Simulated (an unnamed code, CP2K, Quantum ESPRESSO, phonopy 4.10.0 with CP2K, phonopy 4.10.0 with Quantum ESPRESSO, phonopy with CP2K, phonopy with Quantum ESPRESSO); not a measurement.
**SiTe2 (P-6m2): what a setting does to phonons from forces**

Aim: how the phonons of SiTe2 (P-6m2) from displaced cells move with one setting.

Main program and level: Quantum ESPRESSO 7.5; DFT LDA, plane waves, GBRV ultrasoft pseudopotentials (first level).

## (1) The starting structure

The cell holds 3 atoms: 1 Si and 2 Te. Its edges and angles: a = 3.680 Å, b = 3.680 Å, c = 20.000 Å, α = 90.0°, β = 90.0°, γ = 120.0°. Vacuum lies along c.

## (2) A probe with smearing

A cheap run with smearing and empty bands tells whether the crystal has a gap, which sets the smearing width and the k meshes later on.

This step: DFT LDA, scalar-relativistic, plane waves, PAW; PAW set soft_1 (unnamed code).

Input file input.yaml:

```yaml
crystal:
  lattice:
    - [3.68, 0.0, 0.0]
    - [-1.84, 3.18697, 0.0]
    - [0.0, 0.0, 20.0]
  atoms:
    - { symbol: Si, position: [0.333333, 0.666667, 0.5] }
    - { symbol: Te, position: [0.666667, 0.333333, 0.59] }
    - { symbol: Te, position: [0.666667, 0.333333, 0.41] }
kpoints:
  mp_grid: { grid: [6, 6, 1] }
hamiltonian:
  xc: lda
  pseudopotentials: { kind: paw, paw: { folder: soft_1 }, xc_functional: pbe }
scf:
  occupations: { method: gaussian, width: 0.1 }
output:
  forces: true
  stress: true
  eigenvalues: true
```

Started as:

```bash
$ dft run input.yaml --threads 4 --pin off --max-ram 9216MiB --backend cpu --events-out ev --progress --plain --runs-dir out
```

Numbers of over 12 decimals in the logs are rounded to 6 here.

The log of the run:

```text
Warning: the atoms were moved onto the symmetric positions of the space group found under crystal.symmetry.tolerance 1.0e-5 (fractional; no operation is sought that the atoms, as they stand in a round, miss by more than twice it, and no atom is moved by as much as it), and the run uses the moved positions. Before a round's move an operation carried an atom to 4.91e-6 Å from where it should land, the largest such dist [...]
Engine: dft, aarch64-unknown-linux-gnu
Pseudopotentials: kind: paw
Pseudopotential: Si, paw, valence charge 4, recommended cutoff 420 eV (normal), soft_1/Si.paw
Pseudopotential: Te, paw, valence charge 16, recommended cutoff 420 eV (normal), soft_1/Te.paw
Functional definition: SPW92
  exchange = slater_x
  correlation = pw_c
Crystal: 3 atoms, lattice volume = 234.561 Å³
Basis set: ecut = 420 eV, 4603 PW (Γ)
[...]
E_core_change = 1.441615  (= ΣΔE_core)
  E_smearing   = -0.037717  (= −TS)
  E_closure    = -0.000000  (closes the sum)
  Σ components = -14262.067105   (vs F -14262.067105, Δ=0.00e0)
--- Forces (eV/Å), atoms counted from 1 ---
  atom   1  Si     0.00000000    -0.00000000     0.00000000
  atom   2  Te     0.00000000     0.00000000     0.11001435
  atom   3  Te    -0.00000000     0.00000000    -0.11001435
  max |Σ_I F_I| component: 6.25e-17 eV/Å
--- Stress (GPa, compression-positive) ---
       -1.466519      -0.000000       0.000000
       -0.000000      -1.466519       0.000000
        0.000000       0.000000       0.271119
  P = ⅓ Tr σ = -0.8873 GPa (-8.873 kbar)
--- Band table (eV; the first three rows and the last of 7) ---
  k-point 0: bands = [... 14 lower, -0.6021, -0.6021, 0.6180, 0.8024, 0.8024, 2.6130, 2.6130, 3.5586]
  k-point 1: bands = [... 14 lower, -2.7154, -1.2932, -1.1786, 0.3054, 0.9954, 2.4280, 3.3037, 4.0754]
  k-point 2: bands = [... 14 lower, -4.1613, -2.1759, -1.5644, -0.4797, -0.4557, 1.8445, 3.0412, 3.6760]
  k-point 6: bands = [... 14 lower, -4.7700, -3.8191, -3.4866, -0.5930, -0.5495, 0.9599, 3.5193, 4.9963]
[key lines of the parts left out:]
SCF converged after 10 iterations
Free energy (F): -14262.067105 eV
Fermi energy:    -0.524472 eV
```

It took 1.3 s on 4 threads of Arm Neoverse V1, shared host; peak memory 0.34 GiB.

Worked out from the results:

| Item | Value |
| --- | --- |
| gap on the k-mesh | 0 eV |
| area per atom | 3.909 Å² |

No gap opens on this mesh, so smearing is kept.

## (3) Relaxing the cell, Quantum ESPRESSO LDA

A level has its own equilibrium cell, which is sought here; levels that aren't relaxed below take the first one's cell. Plane waves with GBRV ultrasoft potentials: the basis doesn't move with the atoms and converges with the cutoff.

This step: DFT LDA, plane waves, GBRV ultrasoft pseudopotentials (Quantum ESPRESSO 7.5).

Input file relax.py:

```python
import os
import numpy as np
from ase.io import read, write
from ase.calculators.espresso import Espresso, EspressoProfile
from ase.constraints import FixSymmetry
from ase.optimize import BFGS
from ase.filters import FrechetCellFilter

def calculator(label):
    return Espresso(profile=EspressoProfile(command='mpirun -n 4 pw.x -nk 4', pseudo_dir=os.path.abspath('pseudo')), directory=label,
                    pseudopotentials={'Si': 'Si.upf', 'Te': 'Te.upf'}, kpts=(15, 15, 1),
                    input_data=dict(ecutwfc=54.0, ecutrho=324.0, occupations='smearing', smearing='fd', degauss=0.00735, conv_thr=1e-10,
                                    mixing_beta=0.7, electron_maxstep=200, tprnfor=True, tstress=True, disk_io='none'))

atoms = read('POSCAR')
atoms.set_constraint(FixSymmetry(atoms, symprec=1e-3))
atoms.calc = calculator('relax')
opt = BFGS(FrechetCellFilter(atoms, mask=[1, 1, 0, 0, 0, 1]), trajectory='relax.traj')
if not opt.run(fmax=0.002, steps=80):
    raise RuntimeError('relaxation not converged')
print('cell', atoms.cell.cellpar().round(4), 'volume per atom', round(atoms.get_volume() / len(atoms), 4))
```

Input file POSCAR:

```
Si Te
 1.0000000000000000
     3.6800000000000002    0.0000000000000000    0.0000000000000000
    -1.8400000000000001    3.1869700000000001    0.0000000000000000
     0.0000000000000000    0.0000000000000000   20.0000000000000000
 Si  Te 
   1   2
Direct
  0.3333329999999999  0.6666669999999999  0.5000000000000000
  0.6666670000000000  0.3333330000000000  0.5900000000000000
  0.6666670000000000  0.3333330000000000  0.4100000000000000
```

Started as:

```bash
$ python relax.py
```

The log of the run:

```text
[banners, grids, parts of the stress and lines that vanish by symmetry left out]
[clock times left out]
Step          Energy          fmax
BFGS:    0     -852.227692        0.707902
BFGS:    1     -852.241733        0.654229
BFGS:    2     -852.330222        0.462046
BFGS:    3     -852.336552        0.382764
[...]
BFGS:    7     -852.357467        0.003416
BFGS:    8     -852.357469        0.000509
cell [  3.4982   3.4982  20.      90.      90.     120.    ] volume per atom 70.6518
```

Relaxation path:

```
step  energy less that of the first step (eV)  largest force (eV/Å)  volume (Å³)
   1                                   0.0000                0.0973       234.56
   2                                  -0.0140                0.1235       232.98
   3                                  -0.1025                0.4620       212.34
   4                                  -0.1089                0.3828       214.50
   5                                  -0.1189                0.2348       215.31
   6                                  -0.1282                0.0482       214.00
   7                                  -0.1297                0.0029       212.45
   8                                  -0.1298                0.0034       211.99
   9                                  -0.1298                0.0005       211.96
```

```
cell as run  before  after  change
      a (Å)   3.680  3.498  -4.9 %
      b (Å)   3.680  3.498  -4.9 %
```

The atoms that moved most (Å, along periodic axes as changes of fractional coordinates times the final cell, across vacuum about the mean position):

```
atom     dx     dy      dz  length
 Te2  0.000  0.000   0.090   0.090
 Te3  0.000  0.000  -0.090   0.090
```

The relaxed structure:

```cif
data_structure
_symmetry_space_group_name_H-M 'P 1'
_symmetry_Int_Tables_number 1
_cell_length_a 3.4982
_cell_length_b 3.4982
_cell_length_c 20.0000
_cell_angle_alpha 90.000
_cell_angle_beta 90.000
_cell_angle_gamma 120.000
_cell_volume 211.96
loop_
_atom_site_label
_atom_site_type_symbol
_atom_site_fract_x
_atom_site_fract_y
_atom_site_fract_z
_atom_site_occupancy
Si1 Si 0.33333 0.66667 0.50000 1
Te2 Te 0.66667 0.33333 0.59452 1
Te3 Te 0.66667 0.33333 0.40548 1
```

Numbers from this step:

| Quantity | Value |
| --- | --- |
| area per atom | 3.533 Å² |

The cutoff is raised for this step, since the stress converges more slowly than the forces and a low one would shrink the cell.

## (4) Displaced cells, Quantum ESPRESSO LDA (own cell)

At the zone centre all cells move alike, so single atoms of the unit cell are moved, by 0.02 Å along the few directions that symmetry leaves unlike. A plane-wave run of another program serves as the yardstick of the series.

Input file forces.py:

```python
import os
import numpy as np
from ase.io import read, write
from ase.calculators.espresso import Espresso, EspressoProfile
from glob import glob

def calculator(label):
    return Espresso(profile=EspressoProfile(command='mpirun -n 4 pw.x -nk 4', pseudo_dir=os.path.abspath('pseudo')), directory=label,
                    pseudopotentials={'Si': 'Si.upf', 'Te': 'Te.upf'}, kpts=(15, 15, 1),
                    input_data=dict(ecutwfc=40.0, ecutrho=240.0, occupations='smearing', smearing='fd', degauss=0.00735, conv_thr=1e-10,
                                    mixing_beta=0.7, electron_maxstep=200, tprnfor=True, tstress=False, disk_io='none'))

forces = []
for name in sorted(glob('POSCAR-*')):
    atoms = read(name, format='vasp')
    atoms.calc = calculator(name.replace('POSCAR', 'disp'))
    forces.append(atoms.get_forces())
    print(name, 'energy', round(atoms.get_potential_energy(), 6), 'eV  largest force', round(float(abs(forces[-1]).max()), 5), 'eV/A', flush=True)
np.save('forces.npy', np.array(forces))
```

Input file POSCAR:

```
Si Te
 1.0000000000000000
     3.4981782068329856    0.0000000000000000    0.0000000000000000
    -1.7490891034164928    3.0295111940824602    0.0000000000000000
     0.0000000000000000    0.0000000000000000   20.0000000000000000
 Si  Te 
   1   2
Direct
  0.3333333333333334  0.6666666666666666  0.5000000000000000
  0.6666666666666666  0.3333333333333334  0.5945152000000000
  0.6666666666666666  0.3333333333333334  0.4054848000000000
```

Input file displace.py:

```python
import phonopy
from phonopy.interface.calculator import read_crystal_structure, write_supercells_with_displacements

cell, info = read_crystal_structure('POSCAR', interface_mode='vasp')
ph = phonopy.Phonopy(cell, supercell_matrix=[1, 1, 1], primitive_matrix='P')
ph.generate_displacements(distance=0.02, is_diagonal=False)
write_supercells_with_displacements('vasp', ph.supercell, ph.supercells_with_displacements)
ph.save('phonopy_disp.yaml')
print(len(ph.supercells_with_displacements), 'displaced supercells of', len(ph.supercell), 'atoms')
```

Started as:

```bash
$ python displace.py
$ python forces.py
```

The log of the run:

```text
POSCAR-001 energy -852.356297 eV  largest force 0.0511 eV/A
POSCAR-002 energy -852.356149 eV  largest force 0.06697 eV/A
POSCAR-003 energy -852.356512 eV  largest force 0.02961 eV/A
POSCAR-004 energy -852.355993 eV  largest force 0.08314 eV/A
POSCAR-005 energy -852.355966 eV  largest force 0.0859 eV/A
```

The largest force components lie between 0.030 and 0.086 eV/Å. The forces are taken at 40 Ry, well under the cutoff of the relaxation, so they carry a larger basis error.

## (5) Force constants by phonopy, Quantum ESPRESSO LDA (own cell)

Forces over shifts give the constants, symmetry fills in the rest, and the drift of the forces is removed so that the acoustic modes vanish at Γ.

Input file phonons.py:

```python
import numpy as np
import phonopy

ph = phonopy.load('phonopy_disp.yaml', produce_fc=False, is_nac=False)
f = np.load('forces.npy')
ph.forces = f - f.mean(axis=1, keepdims=True)
ph.produce_force_constants()
ph.symmetrize_force_constants()
ph.run_qpoints([[0, 0, 0]])
print('THz', np.round(ph.qpoints.frequencies[0], 3))
ph.set_irreps([0, 0, 0], degeneracy_tolerance=0.05)
ph.show_irreps()
```

Started as:

```bash
$ python phonons.py
```

The log of the run:

```text
THz [0.    0.    0.    1.796 1.796 3.603 4.967 4.967 5.687]

-------------------------------
  Irreducible representations
-------------------------------
q-point: [0. 0. 0.]
Point group: -6m2
Point group at q-point: -6m2

Original rotation matrices:

     1         2         3         4         5         6
 --------  --------  --------  --------  --------  --------
  1  0  0  -1  1  0   0 -1  0   1  0  0  -1  1  0   0 -1  0
  0  1  0  -1  0  0   1 -1  0   0  1  0  -1  0  0   1 -1  0
  0  0  1   0  0 -1   0  0  1   0  0 -1   0  0  1   0  0 -1

     7         8         9        10        11        12
 --------  --------  --------  --------  --------  --------
  0 -1  0   1  0  0  -1  1  0   0 -1  0   1  0  0  -1  1  0
 -1  0  0   1 -1  0   0  1  0  -1  0  0   1 -1  0   0  1  0
  0  0 -1   0  0  1   0  0 -1   0  0  1   0  0 -1   0  0  1

Transformation matrix:

 1.000  0.000  0.000
 0.000  1.000  0.000
 0.000  0.000  1.000

Rotation matrices after transformation matrix:

     E        S3        C3        sgh       C3        S3
 --------  --------  --------  --------  --------  --------
  1  0  0  -1  1  0   0 -1  0   1  0  0  -1  1  0   0 -1  0
  0  1  0  -1  0  0   1 -1  0   0  1  0  -1  0  0   1 -1  0
  0  0  1   0  0 -1   0  0  1   0  0 -1   0  0  1   0  0 -1

    C'2       sgv       C'2       sgv       C'2       sgv
 --------  --------  --------  --------  --------  --------
  0 -1  0   1  0  0  -1  1  0   0 -1  0   1  0  0  -1  1  0
 -1  0  0   1 -1  0   0  1  0  -1  0  0   1 -1  0   0  1  0
  0  0 -1   0  0  1   0  0 -1   0  0  1   0  0 -1   0  0  1

Character table:

  1 (  -0.000): Not found. Try adjusting tolerance value in IRREPS.
    ( 3,   0.0) ( 2, 180.0) ( 0,   0.0) ( 1,   0.0) ( 0,   0.0) ( 2, 180.0)
    ( 1, 180.0) ( 1,   0.0) ( 1, 180.0) ( 1,   0.0) ( 1, 180.0) ( 1,   0.0)

  4 (   1.796): E''
    ( 2,   0.0) ( 1,   0.0) ( 1, 180.0) ( 2, 180.0) ( 1, 180.0) ( 1,   0.0)
    ( 0,   0.0) ( 0,   0.0) ( 0,   0.0) ( 0,   0.0) ( 0,   0.0) ( 0,   0.0)

  6 (   3.603): A1'
    ( 1,   0.0) ( 1,   0.0) ( 1,   0.0) ( 1,   0.0) ( 1,   0.0) ( 1,   0.0)
    ( 1,   0.0) ( 1,   0.0) ( 1,   0.0) ( 1,   0.0) ( 1,   0.0) ( 1,   0.0)

  7 (   4.967): E'
    ( 2,   0.0) ( 1, 180.0) ( 1, 180.0) ( 2,   0.0) ( 1, 180.0) ( 1, 180.0)
    ( 0,   0.0) ( 0,   0.0) ( 0,   0.0) ( 0,   0.0) ( 0,   0.0) ( 0,   0.0)

  9 (   5.687): A2''
    ( 1,   0.0) ( 1, 180.0) ( 1,   0.0) ( 1, 180.0) ( 1,   0.0) ( 1, 180.0)
    ( 1, 180.0) ( 1,   0.0) ( 1, 180.0) ( 1,   0.0) ( 1, 180.0) ( 1,   0.0)
```

Worked out from the results:

| Quantity | Value |
| --- | --- |
| highest optical zone-centre mode (no LO-TO term) | 189.7 cm⁻¹ |
| lowest optical zone-centre mode | 59.92 cm⁻¹ |

No LO-TO term; unit eigenvectors of the mass-weighted matrix. The modes at Γ (shares of kinetic energy by element, %):

```
mode  frequency (cm⁻¹)  Si %  Te %
   1               0.0    10    90
   2               0.0    10    90
   3               0.0    10    90
   4              59.9     0   100
   5              59.9     0   100
   6             120.2     0   100
   7             165.7    90    10
   8             165.7    90    10
   9             189.7    90    10
```

Displacements in mode 5 (59.9 cm⁻¹), the largest set to 1:
```
Si1  0.00  0.00  0.00
Te2  0.00 -1.00  0.00
Te3  0.00  1.00  0.00
```

Displacements in mode 9 (189.7 cm⁻¹), the largest set to 1:
```
Si1  0.00  0.00  1.00
Te2  0.00  0.00 -0.11
Te3  0.00  0.00 -0.11
```

The lowest optical mode at Γ lies at 60 cm⁻¹.

## (6) Displaced cells, shift 0.02 Å

A small shift can drown in the noise of the forces and a large one picks up anharmonic terms, so the shift is scanned. Gaussian orbitals (DZVP-MOLOPT-SR-GTH) carry the states and a plane-wave grid the density; both limit the forces.

This step: DFT LDA, Gaussian and plane waves, DZVP-MOLOPT-SR-GTH basis, GTH pseudopotentials (CP2K 2026.2).

Input file forces.py:

```python
import os
import numpy as np
from ase.io import read, write
from ase.units import Rydberg
from ase.calculators.cp2k import CP2K
from glob import glob

INP = '''&FORCE_EVAL
 &DFT
  &XC
   &XC_FUNCTIONAL PADE
   &END
  &END
  &MGRID
   REL_CUTOFF 60
  &END
  &QS
   EPS_DEFAULT 1E-12
  &END
  &KPOINTS
   SCHEME MONKHORST-PACK 15 15 1
   GAMMA_CENTERED T
  &END
  &SCF
   EPS_SCF 2E-8
   SCF_GUESS ATOMIC
   ADDED_MOS 8
   &DIAGONALIZATION
   &END
   &MIXING
    METHOD BROYDEN_MIXING
    ALPHA 0.2
    NBUFFER 10
   &END
   &SMEAR
    METHOD FERMI_DIRAC
    ELECTRONIC_TEMPERATURE 1160
   &END
  &END
 &END
&END'''

def calculator(label):
    return CP2K(command='mpirun -n 4 cp2k.psmp -s', label=label, xc=None, basis_set='DZVP-MOLOPT-SR-GTH', basis_set_file='BASIS_MOLOPT',
                potential_file='GTH_POTENTIALS', pseudo_potential='GTH-PADE', cutoff=800 * Rydberg, max_scf=200,
                stress_tensor=False, print_level='MEDIUM', inp=INP)

forces = []
for name in sorted(glob('POSCAR-*')):
    atoms = read(name, format='vasp')
    atoms.calc = calculator(name.replace('POSCAR', 'disp'))
    forces.append(atoms.get_forces())
    print(name, 'energy', round(atoms.get_potential_energy(), 6), 'eV  largest force', round(float(abs(forces[-1]).max()), 5), 'eV/A', flush=True)
    atoms.calc.close()
np.save('forces.npy', np.array(forces))
```

POSCAR is that of step 4.

displace.py is that of step 4.

Started as:

```bash
$ python displace.py
$ python forces.py
```

The log of the run:

```text
POSCAR-001 energy -554.758432 eV  largest force 0.04928 eV/A
POSCAR-002 energy -554.758352 eV  largest force 0.05718 eV/A
POSCAR-003 energy -554.758635 eV  largest force 0.02885 eV/A
POSCAR-004 energy -554.758188 eV  largest force 0.07558 eV/A
POSCAR-005 energy -554.758069 eV  largest force 0.08372 eV/A
```

The largest force components lie between 0.029 and 0.084 eV/Å.

## (7) From forces to phonons, shift 0.02 Å

phonons.py is that of step 5.

Started as:

```bash
$ python phonons.py
```

The log of the run:

```text
THz [-0.     0.     0.     1.78   1.78   3.538  4.878  4.878  5.255]

-------------------------------
  Irreducible representations
-------------------------------
q-point: [0. 0. 0.]
Point group: -6m2
Point group at q-point: -6m2

Original rotation matrices:

     1         2         3         4         5         6
 --------  --------  --------  --------  --------  --------
  1  0  0  -1  1  0   0 -1  0   1  0  0  -1  1  0   0 -1  0
  0  1  0  -1  0  0   1 -1  0   0  1  0  -1  0  0   1 -1  0
  0  0  1   0  0 -1   0  0  1   0  0 -1   0  0  1   0  0 -1

     7         8         9        10        11        12
 --------  --------  --------  --------  --------  --------
[...]
Transformation matrix:

 1.000  0.000  0.000
 0.000  1.000  0.000
 0.000  0.000  1.000

Rotation matrices after transformation matrix:

     E        S3        C3        sgh       C3        S3
 --------  --------  --------  --------  --------  --------
[...]
C'2       sgv       C'2       sgv       C'2       sgv
 --------  --------  --------  --------  --------  --------
[...]
-1  0  0   1 -1  0   0  1  0  -1  0  0   1 -1  0   0  1  0
  0  0 -1   0  0  1   0  0 -1   0  0  1   0  0 -1   0  0  1

Character table:

  1 (  -0.000): Not found. Try adjusting tolerance value in IRREPS.
    ( 3,   0.0) ( 2, 180.0) ( 0,   0.0) ( 1,   0.0) ( 0,   0.0) ( 2, 180.0)
    ( 1, 180.0) ( 1,   0.0) ( 1, 180.0) ( 1,   0.0) ( 1, 180.0) ( 1,   0.0)

  4 (   1.780): E''
    ( 2,   0.0) ( 1,   0.0) ( 1, 180.0) ( 2, 180.0) ( 1, 180.0) ( 1,   0.0)
[...]
6 (   3.538): A1'
[...]
7 (   4.878): E'
[...]
9 (   5.255): A2''
    ( 1,   0.0) ( 1, 180.0) ( 1,   0.0) ( 1, 180.0) ( 1,   0.0) ( 1, 180.0)
    ( 1, 180.0) ( 1,   0.0) ( 1, 180.0) ( 1,   0.0) ( 1, 180.0) ( 1,   0.0)
```

The highest optical mode goes from 190 cm⁻¹ in the first run to 175 cm⁻¹ in the same cell.

## (8) The two compared: Quantum ESPRESSO LDA GBRV ultrasoft 40 (own cell) and CP2K LDA DZVP-MOLOPT-SR-GTH 800, shift 0.02 A

Modes are matched by rank at each shared wavevector, so modes of unlike symmetry can be paired where their order differs.

Worked out from the results:

| Property | Result |
| --- | --- |
| root-mean-square difference | 6.2 cm⁻¹ |
| largest difference | 14.4 cm⁻¹ |

Mode numbers are those of the first run; the acoustic modes at Γ are left out. Frequencies side by side, by row:

```
q (reciprocal lattice)  mode  Quantum ESPRESSO LDA GBRV ultrasoft 40 (own cell) (cm⁻¹)  CP2K LDA DZVP-MOLOPT-SR-GTH 800, shift 0.02 A (cm⁻¹)
                 0 0 0     4                                                     59.92                                                 59.38
                 0 0 0     5                                                     59.92                                                 59.38
                 0 0 0     6                                                     120.2                                                   118
                 0 0 0     7                                                     165.7                                                 162.7
                 0 0 0     8                                                     165.7                                                 162.7
                 0 0 0     9                                                     189.7                                                 175.3
```

The largest difference on the solved modes is 14.4 cm⁻¹, 7.6 % of the first level's highest frequency, between 190 and 175 cm⁻¹ as paired by rank.

[end of part 1 of 3]

[Host names and launcher messages were left out of these logs when they were recorded.]

[Logs are printed without paths, hosts, clocks, repeated set-up lines and the standing remarks that a program may print on its own settings, such as how far it seeks lower states.]

[Hosts, paths, dates, database ids (printed as entryN), source tags and the programs' standing remarks are cut or masked in the printed files.]
